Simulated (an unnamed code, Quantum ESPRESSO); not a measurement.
# AgCl (Chlorargyrite): modes at Γ and the response to a field, part 2 of 3

Aim: the zone-centre modes of AgCl (Chlorargyrite).

Quantum ESPRESSO 7.5; DFT PBE, scalar-relativistic, plane waves, PseudoDojo norm-conserving pseudopotentials.

So far. Step 2 (A first look): A gap of 0.91 eV opens on this mesh, so the crystal is taken as an insulator; the start stands at 3.8 GPa. Step 4 (Ground state): The cell stands at 0.17 GPa, close enough for phonons. The relaxed cell has a = 5.600 Å (conventional setting).

The database entry behind the starting cell differs from later determinations by our own check (an axis about 1.4 % short against later determinations), so it need not match the best structure at ambient conditions.

**5. Linear response at Γ**

At q = 0 one unit cell holds all displacements; symmetry groups them into irreducible representations that are solved one by one. The response to a field gives ε∞ and the Born charges, which polar modes need.

Contents of ph.in:

```
phonons
&inputph
   prefix = 'x'
   outdir = './tmp'
   fildyn = 'g.dyn'
   tr2_ph = 1.0d-18
   epsil = .true.
/
0.000000000 0.000000000 0.000000000
```

Command:

```sh
$ OMP_NUM_THREADS=1 mpirun -n 4 ph.x -nk 4 -in ph.in > ph.out
```

Log:

```text
[banners, grids, parts of the stress and lines that vanish by symmetry left out]
[banner, memory and clock lines left out]
Program PHONON v.7.5

     ./tmp/x.save/

     IMPORTANT: XC functional enforced from input :
     Exchange-correlation= PBE
                           (   1   4   3   4   0   0   0)
     Any further DFT definition will be discarded
     Please, verify this is what you really want

     G-vector sticks info

     Reading collected, re-writing distributed wavefunctions in ./tmp/

     Number and degeneracy of irreps per q-point
       N         xq(1)         xq(2)         xq(3)   N irreps
       1   0.000000000   0.000000000   0.000000000       2
        3   3

     Calculation of q =    0.0000000   0.0000000   0.0000000

     phonons

     bravais-lattice index     =            0
     lattice parameter (alat)  =       7.4828  a.u.
     unit-cell volume          =     296.2642 (a.u.)^3
     number of atoms/cell      =            2
     number of atomic types    =            2
     kinetic-energy cut-off    =      82.0000  Ry
     charge density cut-off    =     328.0000  Ry
     convergence threshold     =      1.0E-18
     beta                      =       0.7000
     number of iterations used =            4
     Exchange-correlation= PBE
                           (   1   4   3   4   0   0   0)

     celldm(1)=    7.48281  celldm(2)=    0.00000  celldm(3)=    0.00000
     celldm(4)=    0.00000  celldm(5)=    0.00000  celldm(6)=    0.00000

     crystal axes: (cart. coord. in units of alat)
               a(1) = ( -0.7071  0.0000  0.7071 )
               a(2) = (  0.0000  0.7071  0.7071 )
               a(3) = ( -0.7071  0.7071  0.0000 )

     reciprocal axes: (cart. coord. in units 2 pi/alat)
               b(1) = ( -0.7071 -0.7071  0.7071 )
               b(2) = (  0.7071  0.7071  0.7071 )
               b(3) = ( -0.7071  0.7071 -0.7071 )

     Atoms inside the unit cell:

     Cartesian axes

     site n.  atom      mass           positions (alat units)
        1  Ag    107.8682   tau(    1) = (    0.00000    0.00000    0.00000  )
        2  Cl     35.4500   tau(    2) = (   -0.70711    0.70711    0.70711  )

     Computing dynamical matrix for
                    q = (   0.0000000   0.0000000   0.0000000 )

     49 Sym.Ops. (with q -> -q+G )

     G cutoff =  465.2041  (  29627 G-vectors)     FFT grid: ( 45, 45, 45)
     number of k points=    29
                       cart. coord. in units 2pi/alat
        k(    1) = (   0.0000000   0.0000000   0.0000000), wk =   0.0039062
        k(    2) = (  -0.0883883   0.0883883  -0.0883883), wk =   0.0312500
        k(    3) = (  -0.1767767   0.1767767  -0.1767767), wk =   0.0312500
        [... further k-points left out ...]

     PseudoPot. # 1 for Ag read from file:
     ./pseudo/Ag.upf
     Pseudo is Norm-conserving + core correction, Zval = 19.0
     Using radial grid of 1538 points,  6 beta functions with:
                l(1) =   0
                l(2) =   0
                l(3) =   1
                l(4) =   1
                l(5) =   2
                l(6) =   2

     PseudoPot. # 2 for Cl read from file:
     ./pseudo/Cl.upf
     Pseudo is Norm-conserving + core correction, Zval =  7.0
     Using radial grid of 1028 points,  6 beta functions with:
                l(1) =   0
                l(2) =   0
                l(3) =   1
                l(4) =   1
                l(5) =   2
                l(6) =   2

     Mode symmetry, O_h (m-3m)  point group:

     Electric field:
     Dielectric constant
     Born effective charges as d Force / d E

     Atomic displacements:
     There are    2 irreducible representations

     Representation     1      3 modes -  To be done

     Representation     2      3 modes -  To be done

     Alpha used in Ewald sum =   2.8000

     Electric Fields Calculation

      thresh= 1.000E-02 alpha_mix =  0.700 |ddv_scf|^2 =  6.624E-08

      thresh= 2.574E-05 alpha_mix =  0.700 |ddv_scf|^2 =  8.914E-09

      thresh= 9.441E-06 alpha_mix =  0.700 |ddv_scf|^2 =  3.327E-10

      thresh= 1.824E-06 alpha_mix =  0.700 |ddv_scf|^2 =  3.545E-11

      thresh= 5.954E-07 alpha_mix =  0.700 |ddv_scf|^2 =  2.886E-13

      thresh= 5.372E-08 alpha_mix =  0.700 |ddv_scf|^2 =  8.223E-15

      thresh= 9.068E-09 alpha_mix =  0.700 |ddv_scf|^2 =  1.104E-16

      thresh= 1.051E-09 alpha_mix =  0.700 |ddv_scf|^2 =  6.031E-18

      thresh= 2.456E-10 alpha_mix =  0.700 |ddv_scf|^2 =  5.310E-20

     End of electric fields calculation

          Dielectric constant in cartesian axis

          (       5.001804423      -0.000000000      -0.000000000 )
          (      -0.000000000       5.001804423       0.000000000 )
          (      -0.000000000       0.000000000       5.001804423 )

          Effective charges (d Force / dE) in cartesian axis without acoustic sum rule applied (asr)

           atom    1  Ag    Mean Z*:        1.45381
      Ex  (        1.45381       -0.00000       -0.00000 )
      Ey  (       -0.00000        1.45381        0.00000 )
      Ez  (       -0.00000        0.00000        1.45381 )
           atom    2  Cl    Mean Z*:       -1.45558
      Ex  (       -1.45558       -0.00000       -0.00000 )
      Ey  (       -0.00000       -1.45558        0.00000 )
      Ez  (       -0.00000        0.00000       -1.45558 )

          Effective charges Sum: Mean:       -0.00176
             -0.00176       -0.00000       -0.00000
             -0.00000       -0.00176        0.00000
             -0.00000        0.00000       -0.00176

          Effective charges (d Force / dE) in cartesian axis with asr applied:
           atom    1  Ag    Mean Z*:        1.45469
      E*x (        1.45469       -0.00000       -0.00000 )
      E*y (       -0.00000        1.45469        0.00000 )
      E*z (       -0.00000        0.00000        1.45469 )
           atom    2  Cl    Mean Z*:       -1.45469
      E*x (       -1.45469        0.00000        0.00000 )
      E*y (        0.00000       -1.45469       -0.00000 )
      E*z (        0.00000       -0.00000       -1.45469 )

     Representation #   1 modes #   1   2   3

     Self-consistent Calculation

      thresh= 1.000E-02 alpha_mix =  0.700 |ddv_scf|^2 =  2.328E-07

      thresh= 4.825E-05 alpha_mix =  0.700 |ddv_scf|^2 =  3.832E-08

      thresh= 1.958E-05 alpha_mix =  0.700 |ddv_scf|^2 =  3.269E-10

      thresh= 1.808E-06 alpha_mix =  0.700 |ddv_scf|^2 =  4.452E-12

      thresh= 2.110E-07 alpha_mix =  0.700 |ddv_scf|^2 =  1.560E-13

[...]
End of self-consistent calculation

     Convergence has been achieved

     Representation #   2 modes #   4   5   6

     Self-consistent Calculation

[...]
thresh= 8.627E-05 alpha_mix =  0.700 |ddv_scf|^2 =  3.661E-09

      thresh= 6.050E-06 alpha_mix =  0.700 |ddv_scf|^2 =  1.431E-10

      thresh= 1.196E-06 alpha_mix =  0.700 |ddv_scf|^2 =  2.604E-13

      thresh= 5.103E-08 alpha_mix =  0.700 |ddv_scf|^2 =  1.096E-14

      thresh= 1.047E-08 alpha_mix =  0.700 |ddv_scf|^2 =  7.735E-17

      thresh= 8.795E-10 alpha_mix =  0.700 |ddv_scf|^2 =  4.738E-18

      thresh= 2.177E-10 alpha_mix =  0.700 |ddv_scf|^2 =  2.512E-20

     End of self-consistent calculation

     Convergence has been achieved

     Number of q in the star =    1
     List of q in the star:
          1   0.000000000   0.000000000   0.000000000

          Dielectric constant in cartesian axis

          (       5.001804423      -0.000000000      -0.000000000 )
          (      -0.000000000       5.001804423       0.000000000 )
          (      -0.000000000       0.000000000       5.001804423 )

          Effective charges (d Force / dE) in cartesian axis without acoustic sum rule applied (asr)

           atom    1  Ag    Mean Z*:        1.45381
      Ex  (        1.45381       -0.00000       -0.00000 )
      Ey  (       -0.00000        1.45381        0.00000 )
      Ez  (       -0.00000        0.00000        1.45381 )
           atom    2  Cl    Mean Z*:       -1.45558
      Ex  (       -1.45558       -0.00000       -0.00000 )
      Ey  (       -0.00000       -1.45558        0.00000 )
      Ez  (       -0.00000        0.00000       -1.45558 )

          Effective charges Sum: Mean:       -0.00176
             -0.00176       -0.00000       -0.00000
             -0.00000       -0.00176        0.00000
             -0.00000        0.00000       -0.00176

          Effective charges (d Force / dE) in cartesian axis with asr applied:
           atom    1  Ag    Mean Z*:        1.45469
      E*x (        1.45469       -0.00000       -0.00000 )
      E*y (       -0.00000        1.45469        0.00000 )
      E*z (       -0.00000        0.00000        1.45469 )
           atom    2  Cl    Mean Z*:       -1.45469
      E*x (       -1.45469        0.00000        0.00000 )
      E*y (        0.00000       -1.45469       -0.00000 )
      E*z (        0.00000       -0.00000       -1.45469 )

     Diagonalizing the dynamical matrix

     q = (    0.000000000   0.000000000   0.000000000 )

 **************************************************************************
     freq (    1) =       0.066238 [THz] =       2.209450 [cm-1]
     freq (    2) =       0.066238 [THz] =       2.209450 [cm-1]
     freq (    3) =       0.066238 [THz] =       2.209450 [cm-1]
     freq (    4) =       2.856420 [THz] =      95.279904 [cm-1]
     freq (    5) =       2.856420 [THz] =      95.279904 [cm-1]
     freq (    6) =       2.856420 [THz] =      95.279904 [cm-1]
 **************************************************************************

     Mode symmetry, O_h (m-3m)  point group:

     freq (   1-   3) =          2.2  [cm-1]   --> T_1u G_15  G_4- I
     freq (   4-   6) =         95.3  [cm-1]   --> T_1u G_15  G_4- I
```

Numbers from this step:

```yaml
miss_of_the_charge_sum_rule: 0.001770 e
largest_acoustic_frequency_at_the_zone_centre_before_the_sum_rule: 2.21 cm⁻¹
highest_optical_zone_centre_mode_no_lo_to_term: 95.28 cm⁻¹
lowest_optical_zone_centre_mode: 95.28 cm⁻¹
mean_high_frequency_dielectric_constant: 5.002
largest_born_charge_in_size_third_of_the_trace: 1.456 e
```

Born charge (rows field, columns displacement), before the sum rule (e), principal values of the symmetric part by kind of site:

```tsv
atom	atoms with these values	low	middle	high	mean
Ag1	1	1.45	1.45	1.45	1.45
Cl2	1	-1.46	-1.46	-1.46	-1.46
```

In full for Ag1:

```
1.45 0.00 0.00
0.00 1.45 0.00
0.00 0.00 1.45
```

High-frequency dielectric tensor:

```
5.00 0.00 0.00
0.00 5.00 0.00
0.00 0.00 5.00
```

The acoustic modes at Γ come out as far as 2.2 cm⁻¹ from zero, where they should vanish, a small numerical error; the Born charges miss their sum rule by 0.0018 e, which is good.

**6. Zone-centre analysis**

A rigid shift of the crystal must cost nothing, but grids and finite bases break this; the acoustic sum rule is imposed before the matrix is diagonalised again. With Born charges the intensities follow, and the static dielectric tensor.

Contents of dynmat.in:

```
&input
   fildyn = 'g.dyn'
   asr = 'simple'
   fileig = 'dynmat.eig'
   lperm = .true.
/
```

Command:

```sh
$ dynmat.x -in dynmat.in > dynmat.out
```

Log:

```text
[banner, memory and clock lines left out]
Program DYNMAT v.7.5

     Reading Dynamical Matrix from file g.dyn
     ...Force constants read
     ...epsilon and Z* read
     A direction for q was not specified:TO-LO splitting will be absent

     Polarizability (A^3 units)
     multiply by 0.428461 for Clausius-Mossotti correction
        13.980689   -0.000000   -0.000000
        -0.000000   13.980689    0.000000
        -0.000000    0.000000   13.980689

     IR activities are in (D/A)^2/amu units

# mode   [cm-1]    [THz]      IR
    1     -0.00   -0.0000    0.0000
    2      0.00    0.0000    0.0000
    3      0.00    0.0000    0.0000
    4     95.30    2.8569    1.8298
    5     95.30    2.8569    1.8298
    6     95.30    2.8569    1.8298

Electronic dielectric permittivity tensor (relative, adimensional)
         5.001804   -0.000000   -0.000000
        -0.000000    5.001804    0.000000
        -0.000000    0.000000    5.001804

 ... with zone-center polar mode contributions
        14.790259    0.000000    0.000000
         0.000000   14.790259    0.000000
         0.000000    0.000000   14.790259
```

This step gave:

```yaml
highest_optical_zone_centre_mode_no_lo_to_term: 95.3 cm⁻¹
lowest_optical_zone_centre_mode: 95.3 cm⁻¹
mean_static_dielectric_constant: 14.79
```

Unit eigenvectors of the mass-weighted matrix after the sum rule; no LO-TO term. Modes at Γ, with each element's share of the kinetic energy:

```tsv
mode	frequency (cm⁻¹)	symmetry	Ag %	Cl %
1	0.0	acoustic	75	25
2	0.0	acoustic	75	25
3	0.0	acoustic	75	25
4	95.3	T1u	25	75
5	95.3	T1u	25	75
6	95.3	T1u	25	75
```

Displacements in mode 5 (95.3 cm⁻¹), the largest set to 1:
```
Ag1  0.00  0.00 -0.33
Cl2  0.00  0.00  1.00
```

Degenerate modes summed, no LO-TO term. Lines of the infrared spectrum (strongest = 100):

```tsv
position (cm⁻¹)	lines merged	label	IR intensity, relative
95	3	T1u	100
```

Static dielectric tensor (ions relaxed, fixed cell):

```
14.79  0.00  0.00
 0.00 14.79  0.00
 0.00  0.00 14.79
```

The rule moves no optical mode by more than 0.1 cm⁻¹.

**7. Sum rules set otherwise: a sum rule for molecules or wires on a crystal**

This rule also removes rotations, which suits molecules and not a crystal; it is tried to see the harm.

Contents of dynmat.in:

```
&input
   fildyn = 'g.dyn'
   asr = 'zero-dim'
   fileig = 'dynmat.eig'
   lperm = .true.
/
```

Command:

```sh
$ dynmat.x -in dynmat.in > dynmat.out
```

Log:

```text
[banner, memory and clock lines left out]
Program DYNMAT v.7.5

     Reading Dynamical Matrix from file g.dyn
     ...Force constants read
     ...epsilon and Z* read
     Acoustic Sum Rule: || Z*(ASR) - Z*(orig)|| =    2.909387E+00
     Acoustic Sum Rule: ||dyn(ASR) - dyn(orig)||=    5.190980E-02
     A direction for q was not specified:TO-LO splitting will be absent

     Polarizability (A^3 units)
     multiply by 0.428461 for Clausius-Mossotti correction
        13.980689   -0.000000   -0.000000
        -0.000000   13.980689    0.000000
        -0.000000    0.000000   13.980689

     IR activities are in (D/A)^2/amu units

# mode   [cm-1]    [THz]      IR
    1     -0.00   -0.0000    0.0000
    2     -0.00   -0.0000    0.0000
    3      0.00    0.0000    0.0000
    4      0.00    0.0000    0.0000
    5      0.00    0.0000    0.0000
    6     95.33    2.8580    1.8298

Electronic dielectric permittivity tensor (relative, adimensional)
         5.001804   -0.000000   -0.000000
        -0.000000    5.001804    0.000000
        -0.000000    0.000000    5.001804

 ... with zone-center polar mode contributions
         8.262266   -3.260462   -3.260462
        -3.260462    8.262266    3.260462
        -3.260462    3.260462    8.262266
```

The run ended normally, but on settings that are not sound.

The fault: a sum rule for molecules or wires on a crystal; 2 optical modes are projected out to zero frequency, as if they were rotations, and the static dielectric tensor is spoilt.

For a crystal the rule has to be 'simple' or 'crystal'.

Zone-centre frequencies as printed; negative means imaginary. Modes:

```tsv
mode	frequency (cm⁻¹)
1	0
2	0
3	0
4	0
5	0
6	95.33
```

**8. Sum rules set otherwise (asr no)**

Without the rule the raw error of the acoustic modes shows.

Contents of dynmat.in:

```
&input
   fildyn = 'g.dyn'
   asr = 'no'
   fileig = 'dynmat.eig'
   lperm = .true.
/
```

Command:

```sh
$ dynmat.x -in dynmat.in > dynmat.out
```

Log:

```text
[banner, memory and clock lines left out]
Program DYNMAT v.7.5

     Reading Dynamical Matrix from file g.dyn
     ...Force constants read
     ...epsilon and Z* read
     A direction for q was not specified:TO-LO splitting will be absent

     Polarizability (A^3 units)
     multiply by 0.428461 for Clausius-Mossotti correction
        13.980689   -0.000000   -0.000000
        -0.000000   13.980689    0.000000
        -0.000000    0.000000   13.980689

     IR activities are in (D/A)^2/amu units

# mode   [cm-1]    [THz]      IR
    1      2.21    0.0662    0.0000
    2      2.21    0.0662    0.0000
    3      2.21    0.0662    0.0000
    4     95.28    2.8564    1.8309
    5     95.28    2.8564    1.8309
    6     95.28    2.8564    1.8309

Electronic dielectric permittivity tensor (relative, adimensional)
         5.001804   -0.000000   -0.000000
        -0.000000    5.001804    0.000000
        -0.000000    0.000000    5.001804

 ... with zone-center polar mode contributions
        14.799786    0.000000    0.000000
         0.000000   14.799786    0.000000
         0.000000    0.000000   14.799786
```

This step gave:

| Item | Value |
| --- | --- |
| highest optical zone-centre mode (no LO-TO term) | 95.28 cm⁻¹ |
| lowest optical zone-centre mode | 95.28 cm⁻¹ |
| mean static dielectric constant | 14.80 |

Zone-centre frequencies as printed; negative means imaginary. Modes:

```tsv
mode	frequency (cm⁻¹)
1	2.21
2	2.21
3	2.21
4	95.28
5	95.28
6	95.28
```

Against the first rule no mode moves by more than 2.3 cm⁻¹.

**9. The LO-TO splitting (1 0 0)**

A longitudinal polar mode sets up a macroscopic field that stiffens it; the term hangs on the direction from which q goes to zero.

Contents of dynmat.in:

```
&input
   fildyn = 'g.dyn'
   asr = 'simple'
   fileig = 'dynmat.eig'
   q(1) = 1.0
   q(2) = 0.0
   q(3) = 0.0
/
```

Command:

```sh
$ dynmat.x -in dynmat.in > dynmat.out
```

Log:

```text
[banner, memory and clock lines left out]
Program DYNMAT v.7.5

     Reading Dynamical Matrix from file g.dyn
     ...Force constants read
     ...epsilon and Z* read

     Polarizability (A^3 units)
     multiply by 0.428461 for Clausius-Mossotti correction
        13.980689   -0.000000   -0.000000
        -0.000000   13.980689    0.000000
        -0.000000    0.000000   13.980689

     IR activities are in (D/A)^2/amu units

# mode   [cm-1]    [THz]      IR
    1     -0.00   -0.0000    0.0000
    2      0.00    0.0000    0.0000
    3      0.00    0.0000    0.0000
    4     95.30    2.8569    1.8298
    5     95.30    2.8569    1.8298
    6    163.87    4.9128    1.8298
```

Read from the output:

| Property | Result |
| --- | --- |
| highest mode moved by the LO-TO term | 163.9 cm⁻¹ |

Zone-centre frequencies as printed; negative means imaginary. Modes:

```tsv
mode	frequency (cm⁻¹)
1	0
2	0
3	0
4	95.3
5	95.3
6	163.9
```

The field moves one mode, from 95 to 164 cm⁻¹; the others stay.

[end of part 2 of 3]

[Host names and launcher messages were left out of these logs when they were recorded.]

[Logs are printed without paths, hosts, clocks, repeated set-up lines and the standing remarks that a program may print on its own settings, such as how far it seeks lower states.]

[Hosts, paths, dates, database ids (printed as entryN), source tags and the programs' standing remarks are cut or masked in the printed files.]
